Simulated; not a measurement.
# Simulated STM of 1T-FeClI, 2 layers, AB

What would an STM show on 1T-FeClI, 2 layers, AB at several biases?

Calculated with an electronic-structure code; plane-wave DFT, PBE-D3(BJ), built-in PAW, in the first sound run; inputs show where later runs differ.

Most raw output is cut from this account.

## (1) The starting structure

The cell holds 6 atoms: 2 I, 2 Fe and 2 Cl. Its edges and angles: a = 3.604 Å, b = 3.604 Å, c = 47.959 Å, α = 90.0°, β = 90.0°, γ = 120.0°. Vacuum lies along c.

## (2) Relaxing the slab

The starting cell is a guess, so the in-plane lattice and the atoms are relaxed first, with the slab cut off from its images along the normal.

input.yaml reads:

```yaml
crystal:
  lattice:
    - [3.603982, 0.0, 0.0]
    - [-1.801991, 3.1211399668, 0.0]
    - [0.0, 0.0, 47.9587690793]
  atoms:
    - { symbol: I, position: [0.6666666667, 0.3333333333, 0.4118120706] }
    - { symbol: Fe, position: [0.0, 0.0, 0.4464987523], spin: 4.0 }
    - { symbol: Cl, position: [0.3333333333, 0.6666666667, 0.4666380095] }
    - { symbol: I, position: [0.0, 0.0, 0.5333619905] }
    - { symbol: Fe, position: [0.3333333333, 0.6666666667, 0.5680486722], spin: -4.0 }
    - { symbol: Cl, position: [0.6666666667, 0.3333333333, 0.5881879294] }
  periodic: [true, true, false]
magnetization:
  spin_polarized: true
kpoints:
  mp_grid: { grid: [9, 9, 1] }
hamiltonian:
  xc: pbe
  dispersion: d3bj
scf:
  occupations: { method: fermi_dirac, width: 0.05 }
  convergence: { dr2_threshold: 1.0e-09 }
relax:
  f_tol: 0.015
  max_steps: 90
  cell: {}
output:
  write_potential: true
  write_density: true
  volumetric_format: npy
```

Launch:

```sh
dft run input.yaml --threads 4 --pin off --max-ram 6144MiB --backend cpu --events-out ev --progress --plain --runs-dir out
```

Wall time 4.1 min (4 threads of Arm Neoverse V2, shared host); peak memory 1.5 GiB.

Step by step:

```tsv
step	energy less that of the first step (eV)	largest force component (eV/Å)	volume (Å³)
1	0.0000	2.1155	539.47
2	-0.6958	1.0793	550.27
3	-1.2678	1.1679	558.83
4	-1.0749	1.2547	580.42
5	-1.2901	0.5948	577.43
6	-1.3230	0.2967	581.78
7	-1.3351	0.0650	586.02
8	-1.3361	0.0291	585.26
9	-1.3366	0.0123	583.55
10*	-1.3388	0.0124	583.55
```

Relaxation steps marked * repeat the geometry before them on a plane-wave basis chosen anew for their cell, so energy and pressure can jump there. Relaxation step 4 was tried and not accepted.

The run keeps the 6 symmetry operations that it works with, so distortions that break them were not tested.

```tsv
cell as run	before	after	change
a (Å)	3.604	3.748	+4.0 %
b (Å)	3.604	3.748	+4.0 %
```

The atoms that moved most (Å, along periodic axes as changes of fractional coordinates times the final cell, across vacuum about the mean position):

```tsv
atom	dx	dy	dz	length
Cl6	0.000	0.000	0.418	0.418
I1	0.000	0.000	-0.335	0.335
Fe2	0.000	0.000	-0.277	0.277
Fe5	0.000	0.000	0.114	0.114
I4	0.000	0.000	0.055	0.055
Cl3	0.000	0.000	0.025	0.025
```

Final coordinates:

```xyz
6
Lattice="3.7484 0.0000 0.0000 -1.8742 3.2462 0.0000 0.0000 0.0000 47.9588" Properties=species:S:1:pos:R:3
I     1.8742    1.0821   19.4153
Fe    0.0000    0.0000   21.1364
Cl    0.0000    2.1641   22.4039
I     0.0000    0.0000   25.6342
Fe    0.0000    2.1641   27.3572
Cl    1.8742    1.0821   28.6270
```

This step gave:

- energy at zero smearing: -26149.4697 eV
- total moment: -0.05303 μB
- site moments: 0.1897, 3.382, 0.1243, -0.1979, -3.413, -0.1347 μB

Site moment by atom:

```tsv
atom	site moment (μB)
I1	0.19
Fe2	3.38
Cl3	0.12
I4	-0.20
Fe5	-3.41
Cl6	-0.13
```

The lattice constant a goes from 3.604 to 3.748 Å.

## (3) Images and spectra

This step: plane-wave DFT, PBE-D3(BJ), built-in PAW; Tersoff-Hamann images.

In the Tersoff-Hamann model the current follows the density of the states between the Fermi level and the bias, at the tip's place. That density is a faint tail, so the mesh is dense, empty bands are added and converged tightly, and narrow windows give the spectrum.

The cell differs from the one that the last finished run ended in (c 47.959 → 26.212 Å).

input.yaml reads:

```yaml
crystal:
  lattice:
    - [3.7483557054, 0.0, 0.0]
    - [-1.8741778527, 3.2461712633, 0.0]
    - [0.0, 0.0, 26.2117851176]
  atoms:
    - { symbol: I, position: [0.6666666667, 0.3333333333, 0.3242816146], spin: 0.19 }
    - { symbol: Fe, position: [0.0, 0.0, 0.3899448829], spin: 3.38 }
    - { symbol: Cl, position: [0.3333333333, 0.6666666667, 0.4383010298], spin: 0.12 }
    - { symbol: I, position: [0.0, 0.0, 0.5615377472], spin: -0.2 }
    - { symbol: Fe, position: [0.3333333333, 0.6666666667, 0.6272743099], spin: -3.41 }
    - { symbol: Cl, position: [0.6666666667, 0.3333333333, 0.6757183854], spin: -0.13 }
magnetization:
  spin_polarized: true
kpoints:
  mp_grid: { grid: [18, 18, 1] }
hamiltonian:
  xc: pbe
  dispersion: d3bj
scf:
  occupations: { method: fermi_dirac, width: 0.05 }
  convergence: { dr2_threshold: 1.0e-09 }
  n_extra_bands: 13
efield:
  axis: 3
  dipole_correction: true
  ramp_position: 0.97
  ramp_width: 0.06
output:
  band_densities:
    - { e_range: [-1.2, 0] }
    - { e_range: [-2.0, 0] }
    - { e_range: [-2.8, 0] }
    - { e_range: [0, 1.2] }
    - { e_range: [0, 2.0] }
    - { e_range: [0, 2.8] }
    - { e_range: [-3.0, -2.8] }
    - { e_range: [-2.8, -2.6] }
    - { e_range: [-2.6, -2.4] }
    - { e_range: [-2.4, -2.2] }
    - { e_range: [-2.2, -2.0] }
    - { e_range: [-2.0, -1.8] }
    - { e_range: [-1.8, -1.6] }
    - { e_range: [-1.6, -1.4] }
    - { e_range: [-1.4, -1.2] }
    - { e_range: [-1.2, -1.0] }
    - { e_range: [-1.0, -0.8] }
    - { e_range: [-0.8, -0.6] }
    - { e_range: [-0.6, -0.4] }
    - { e_range: [-0.4, -0.2] }
    - { e_range: [-0.2, 0.0] }
    - { e_range: [0.0, 0.2] }
    - { e_range: [0.2, 0.4] }
    - { e_range: [0.4, 0.6] }
    - { e_range: [0.6, 0.8] }
    - { e_range: [0.8, 1.0] }
    - { e_range: [1.0, 1.2] }
    - { e_range: [1.2, 1.4] }
    - { e_range: [1.4, 1.6] }
    - { e_range: [1.6, 1.8] }
    - { e_range: [1.8, 2.0] }
    - { e_range: [2.0, 2.2] }
    - { e_range: [2.2, 2.4] }
    - { e_range: [2.4, 2.6] }
    - { e_range: [2.6, 2.8] }
    - { e_range: [2.8, 3.0] }
  band_residual_tolerance: 0.0001
  dos: { projected: true, e_range: [-5, 4] }
  write_potential: true
  write_density: true
  volumetric_format: npy
```

Elapsed: 62 s, on 4 threads; peak memory 1.6 GiB; 4 min of CPU time.

This step gave:

| Item | Value |
| --- | --- |
| energy at zero smearing | -26149.4713 eV |
| total moment | -0.05352 μB |
| site moments | 0.1899, 3.383, 0.1243, -0.1984, -3.413, -0.1348 μB |
| work function, upper face | 5.403 eV |
| work function, lower face | 4.724 eV |
| dipole along the normal | -0.04566 e·Å |
| decay constant at -1.2 V | 1.458 Å⁻¹ |
| decay constant at -2 V | 1.463 Å⁻¹ |
| decay constant at -2.8 V | 1.480 Å⁻¹ |
| decay constant at +1.2 V | 1.198 Å⁻¹ |
| decay constant at +2 V | 1.179 Å⁻¹ |
| decay constant at +2.8 V | 1.167 Å⁻¹ |
| step between the vacuum levels | 0.6789 eV |

Tip height over the top atom over a1 and a2. Constant current at the density 3.390e-05 e/Å^3, sample bias +2.8 V.

Values in Å, 12 rows by 16 columns, each cell a mean:
```
2.91 2.91 2.92 2.94 2.95 2.97 2.97 2.98 2.98 2.97 2.96 2.95 2.94 2.92 2.91 2.91
2.93 2.93 2.92 2.92 2.92 2.92 2.92 2.92 2.92 2.92 2.92 2.93 2.93 2.93 2.93 2.93
2.96 2.94 2.92 2.91 2.89 2.88 2.88 2.88 2.89 2.91 2.93 2.94 2.96 2.97 2.97 2.97
2.98 2.96 2.93 2.89 2.87 2.86 2.86 2.88 2.91 2.94 2.97 2.99 3.01 3.02 3.02 3.01
3.00 2.97 2.93 2.89 2.87 2.87 2.88 2.92 2.96 3.00 3.03 3.05 3.07 3.07 3.06 3.04
3.01 2.97 2.93 2.89 2.88 2.90 2.93 2.97 3.02 3.05 3.09 3.10 3.11 3.10 3.08 3.05
3.01 2.96 2.93 2.90 2.91 2.94 2.98 3.03 3.07 3.10 3.13 3.13 3.13 3.12 3.09 3.06
2.99 2.95 2.93 2.92 2.94 2.98 3.03 3.07 3.10 3.13 3.15 3.15 3.14 3.11 3.08 3.04
2.97 2.94 2.93 2.94 2.97 3.01 3.06 3.09 3.12 3.14 3.14 3.14 3.12 3.09 3.05 3.01
2.94 2.92 2.93 2.95 2.99 3.03 3.07 3.10 3.11 3.12 3.12 3.11 3.09 3.05 3.01 2.97
2.91 2.91 2.93 2.96 2.99 3.02 3.05 3.07 3.09 3.09 3.08 3.06 3.04 3.00 2.97 2.94
2.90 2.91 2.93 2.95 2.98 3.00 3.02 3.04 3.04 3.04 3.02 3.00 2.98 2.95 2.93 2.91
```
Columns: a1 from 0 to 0.963; rows upwards: a2 from 0 to 0.963.

Tip height over the top atom over a1 and a2. Constant current at the density 1.014e-06 e/Å^3, sample bias +2.8 V.

Ten even steps from '_' (4.467 Å) to '@' (4.554 Å):
```
______......::::::------------------::::::......______
______........::::::::::----::::::::::........________
__..............::::::::::::::::::..............______
......................................................
......................................................
::::..........________________..........::::::::::::::
::::::......__________________......::::::------------
--::::::....________________....::::::------======----
----::::....______________....::::----================
==--::::....____________....::::--====++++++++++++++==
==--::::....__________....::::--==++++************++++
==----::....________....::----==++****##########****++
==----::....______....::----==++**######%%%%######**++
==--::::....____....::::--==++**####%%%%%%%%%%####**++
==--::::..........::::--==++**##%%%%@@@@@@@@%%%%##**++
==--::::........::::--==++**##%%%%@@@@@@@@@@%%%%##**++
==--::..........::--==++**####%%@@@@@@@@@@@@%%####**++
--::::........::::--==++**##%%@@@@@@@@@@@@@@%%##**++==
--::..........::--==++**####%%@@@@@@@@@@@@%%####**++==
::::........::::--==++**##%%%%@@@@@@@@@@%%%%##**++==--
::..........::----==++**##%%%%@@@@@@@@%%%%##**++==----
............::--====++**####%%%%%%%%%%####**++====--::
....__......::--====++**######%%%%######**++====--::..
________....::--====++****##########****++====--::....
________....::----==++++************++++==----::....__
________....::----====++++++++++++++====----::....____
________....::::----================----::::....______
```
Columns: a1 from 0 to 0.963; rows upwards: a2 from 0 to 0.963.

Tip height over the top atom over a1 and a2. Constant current at the density 3.346e-05 e/Å^3, sample bias +2 V.

Ten even steps from '_' (2.85 Å) to '@' (3.15 Å):
```
......::::::------==================------::::::......
....::::::::::------------------------::::::::::......
::::::::::::::::::::::::--::::::::::::::::::::::::::::
::::::::::::::::::::::::::::::::::::::::::::::::::::::
::::::::::::......................::::::::::::--------
----::::::........________........::::::--------------
------::::....______________....::::------============
==----::::....____________....::::----====++++++++++==
====--::::..______________..::::--====++++++****++++++
++==--::::..____________..::::--==++++**************++
++==--::::..__________..::::--==++****############****
++==----::..________..::----==++****####%%%%%%####****
++==--::::....__....::::--==++**####%%%%%%%%%%%%####**
++==--::::........::::--==++**####%%%%@@@@@@%%%%####**
++==--::::......::::--==++**##%%%%@@@@@@@@@@@@%%%%##**
++==--::::....::::--==++**####%%@@@@@@@@@@@@@@%%####**
++==--::::::::::--==++****##%%@@@@@@@@@@@@@@@@%%##****
==----::::::::----==++**##%%%%@@@@@@@@@@@@@@%%%%##**++
==--::::::::::--==++**####%%@@@@@@@@@@@@@@@@%%####**++
----::::::::----==++**##%%%%@@@@@@@@@@@@@@%%%%##**++==
--::::::::::--==++++**##%%%%@@@@@@@@@@@@%%%%##**++++==
::::::::::::--==++****##%%%%%%@@@@@@%%%%%%##****++==--
::::::::::----==++****####%%%%%%%%%%%%####****++==----
::....::::----==++++**########%%########**++++==----::
......::::----==++++******########******++++==----::::
......::::----====++++**************++++====----::::..
......::::::----====++++++++++++++++====----::::::....
```
Columns: a1 from 0 to 0.963; rows upwards: a2 from 0 to 0.963.

Tip height over the top atom over a1 and a2. Constant current at the density 3.945e-05 e/Å^3, sample bias -2.8 V, tip polarisation 0.4 along the up spin.

Values in Å, 12 rows by 16 columns, each cell a mean:
```
2.78 2.80 2.83 2.87 2.91 2.94 2.96 2.97 2.97 2.96 2.93 2.90 2.86 2.82 2.79 2.78
2.83 2.84 2.84 2.85 2.86 2.87 2.88 2.88 2.88 2.87 2.86 2.85 2.84 2.84 2.84 2.84
2.90 2.88 2.86 2.83 2.82 2.81 2.81 2.81 2.82 2.84 2.86 2.88 2.90 2.92 2.92 2.92
2.96 2.92 2.88 2.83 2.79 2.77 2.78 2.80 2.85 2.89 2.94 2.98 3.00 3.01 3.01 2.99
3.01 2.95 2.89 2.82 2.79 2.78 2.81 2.87 2.93 2.99 3.04 3.08 3.10 3.10 3.08 3.05
3.02 2.96 2.89 2.83 2.81 2.83 2.89 2.96 3.03 3.09 3.13 3.15 3.16 3.15 3.12 3.09
3.02 2.94 2.88 2.83 2.85 2.90 2.97 3.05 3.11 3.15 3.18 3.20 3.20 3.17 3.14 3.09
2.98 2.91 2.86 2.85 2.89 2.96 3.04 3.10 3.16 3.19 3.21 3.22 3.20 3.17 3.12 3.06
2.93 2.87 2.84 2.87 2.93 3.01 3.08 3.14 3.18 3.20 3.21 3.20 3.18 3.13 3.08 3.01
2.86 2.82 2.83 2.89 2.96 3.03 3.09 3.14 3.17 3.18 3.18 3.16 3.12 3.07 3.00 2.93
2.80 2.79 2.83 2.89 2.96 3.02 3.08 3.11 3.13 3.13 3.12 3.09 3.04 2.98 2.91 2.85
2.77 2.78 2.83 2.89 2.95 2.99 3.03 3.06 3.06 3.06 3.03 3.00 2.95 2.89 2.83 2.79
```
Columns: a1 from 0 to 0.963; rows upwards: a2 from 0 to 0.963.

Density over a1 and a2. Constant height 4.5 Å over the top atom, sample bias -2 V, tip polarisation 0.4 along the up spin.

Values in units of 1e-7 e/Å³, 12 rows by 16 columns, each cell a mean:
```
1.2 1.2 1.3 1.3 1.4 1.4 1.4 1.4 1.4 1.4 1.4 1.3 1.3 1.3 1.2 1.2
1.3 1.3 1.3 1.3 1.3 1.3 1.3 1.3 1.3 1.3 1.3 1.3 1.3 1.3 1.3 1.3
1.3 1.3 1.3 1.3 1.3 1.3 1.3 1.3 1.3 1.3 1.3 1.3 1.4 1.4 1.4 1.4
1.4 1.4 1.3 1.3 1.2 1.2 1.2 1.3 1.3 1.3 1.4 1.4 1.5 1.5 1.5 1.5
1.5 1.4 1.3 1.3 1.2 1.2 1.3 1.3 1.4 1.5 1.5 1.6 1.6 1.6 1.6 1.6
1.5 1.4 1.3 1.3 1.3 1.3 1.3 1.4 1.5 1.6 1.7 1.8 1.8 1.8 1.7 1.6
1.5 1.4 1.3 1.3 1.3 1.3 1.4 1.6 1.7 1.8 1.9 1.9 1.9 1.8 1.7 1.6
1.5 1.4 1.3 1.3 1.3 1.4 1.5 1.7 1.8 1.9 1.9 2.0 1.9 1.8 1.7 1.6
1.4 1.3 1.3 1.3 1.4 1.5 1.6 1.7 1.8 1.9 1.9 1.9 1.8 1.7 1.6 1.5
1.3 1.3 1.3 1.3 1.4 1.5 1.6 1.7 1.8 1.9 1.8 1.8 1.7 1.6 1.5 1.4
1.2 1.2 1.3 1.3 1.4 1.5 1.6 1.7 1.7 1.7 1.7 1.6 1.5 1.4 1.4 1.3
1.2 1.2 1.3 1.3 1.4 1.5 1.5 1.6 1.6 1.6 1.5 1.5 1.4 1.3 1.3 1.2
```
Columns: a1 from 0 to 0.963; rows upwards: a2 from 0 to 0.963.

The local density of states 4 A over the top atom by energy, zero at the Fermi level; values in e/(Å³ eV):

```tsv
energy (eV)	mean over the cell	over Cl (atom 6)	over Fe (atom 5)
-2.90	9.7e-7	1.6e-6	6.6e-7
-2.70	7.7e-7	1.6e-6	3.6e-7
-2.50	2.0e-6	3.5e-6	1.3e-6
-2.30	2.5e-6	3.5e-6	2.0e-6
-2.10	2.6e-6	3.3e-6	2.2e-6
-1.90	7.6e-9	1.0e-8	7.9e-9
-1.70	1.4e-7	3.0e-7	7.0e-8
-1.50	7.2e-7	1.0e-6	5.8e-7
-1.30	1.3e-6	1.9e-6	1.0e-6
-1.10	7.5e-7	1.4e-6	6.2e-7
-0.90	4.2e-7	5.8e-7	3.0e-7
-0.70	2.0e-7	2.2e-7	1.8e-7
-0.50	8.3e-8	8.1e-8	7.8e-8
-0.30	3.5e-7	5.0e-7	2.5e-7
-0.10	2.8e-7	3.6e-7	2.3e-7
0.10	2.5e-7	3.3e-7	1.8e-7
0.30	2.1e-7	4.6e-7	6.8e-8
0.50	2.9e-6	4.0e-6	2.3e-6
0.70	0	0	0
0.90	0	0	0
1.10	4.3e-6	4.8e-6	3.7e-6
1.30	5.7e-6	6.2e-6	5.6e-6
1.50	2.3e-6	3.2e-6	2.1e-6
1.70	5.9e-10	2.6e-16	1.6e-17
1.90	0	0	0
2.10	0	0	0
2.30	0	0	0
2.50	0	0	0
2.70	4.8e-7	4.8e-7	4.8e-7
2.90	2.4e-5	2.4e-5	2.3e-5
```

The spin polarisation of the vacuum states at 4 A by energy, zero at the Fermi level:

```tsv
energy (eV)	mean over the cell	over Cl (atom 6)	over Fe (atom 5)
-2.90	-0.187	-0.270	-0.0562
-2.70	0.267	0.307	0.286
-2.30	-0.671	-0.666	-0.656
-2.10	-0.367	-0.335	-0.375
-1.70	-0.427	-0.700	0.160
-1.50	-0.870	-0.878	-0.861
-1.30	-0.962	-0.969	-0.959
-0.90	-0.998	-0.997	-0.999
-0.70	-0.978	-0.969	-0.982
-0.50	-0.976	-0.966	-0.980
-0.10	0.984	0.985	0.986
0.10	0.996	0.996	0.997
0.50	0.990	0.992	0.989
0.70	-	-	-
0.90	-	-	-
1.30	0.982	0.979	0.983
1.50	0.979	0.980	0.979
1.70	1.000	-	-
2.10	-	-	-
2.30	-	-	-
2.70	1	1	1
2.90	-0.752	-0.747	-0.754
```

States from 0 to 2 eV. Planar mean of the window's density against height over the top atom:

```tsv
height over the top atom (Å)	planar mean of the window's density (e/Å³)
1.50	0.00116
1.75	6.4e-4
2.00	3.5e-4
2.25	2.0e-4
2.50	1.1e-4
2.75	6.0e-5
3.00	3.3e-5
3.25	1.9e-5
3.50	1.0e-5
3.75	5.7e-6
4.00	3.2e-6
4.25	1.7e-6
4.50	9.7e-7
4.75	5.4e-7
5.00	3.0e-7
5.25	1.7e-7
5.50	9.4e-8
5.75	5.2e-8
6.00	2.9e-8
6.25	1.7e-8
6.50	9.3e-9
6.75	5.2e-9
```

Projected DOS per atom over height of the atomic layer and energy from the Fermi level. Layers: I Fe Cl I Fe Cl from below.

Values in states/eV, 22 rows by 6 columns, each cell a mean:
```
0.18 0.77 0.15 0.16 0.68 0.14
0.08 0.35 0.07 0.06 0.28 0.06
0.04 0.20 0.04 0.03 0.12 0.02
0.00 0.00 0.00 0.00 0.00 0.00
0.00 0.00 0.00 0.00 0.00 0.00
0.15 0.62 0.07 0.17 0.69 0.08
0.50 2.58 0.29 0.51 2.48 0.29
0.05 0.51 0.05 0.05 0.49 0.05
0.07 2.34 0.05 0.08 2.55 0.05
0.15 2.76 0.06 0.15 2.69 0.07
0.32 1.77 0.06 0.36 1.65 0.07
0.72 0.29 0.12 0.77 0.31 0.14
0.97 0.72 0.34 1.10 0.78 0.39
0.81 0.70 0.29 0.71 0.54 0.22
0.53 0.33 0.23 0.61 0.29 0.24
1.10 1.61 0.77 1.44 1.70 1.02
2.12 2.81 0.80 1.80 2.53 0.74
1.20 2.49 0.50 1.10 2.60 0.51
1.26 1.18 0.71 1.37 1.30 1.39
0.82 0.78 1.94 0.47 0.80 1.64
0.78 0.85 1.35 0.66 0.84 1.54
0.68 1.23 2.23 0.87 1.43 2.43
```
Columns: height of the atomic layer (Å) from 8.5 to 17.7 (not evenly spaced); rows upwards: energy from the Fermi level (eV) from -4.97 to 3.92.

(Continued in part 2 of 2.)

[Logs are printed without paths, hosts, clocks, repeated set-up lines and the standing remarks that a program may print on its own settings, such as how far it seeks lower states.]

[Hosts, paths, dates, database ids (printed as entryN), source tags and the programs' standing remarks are cut or masked in the printed files.]
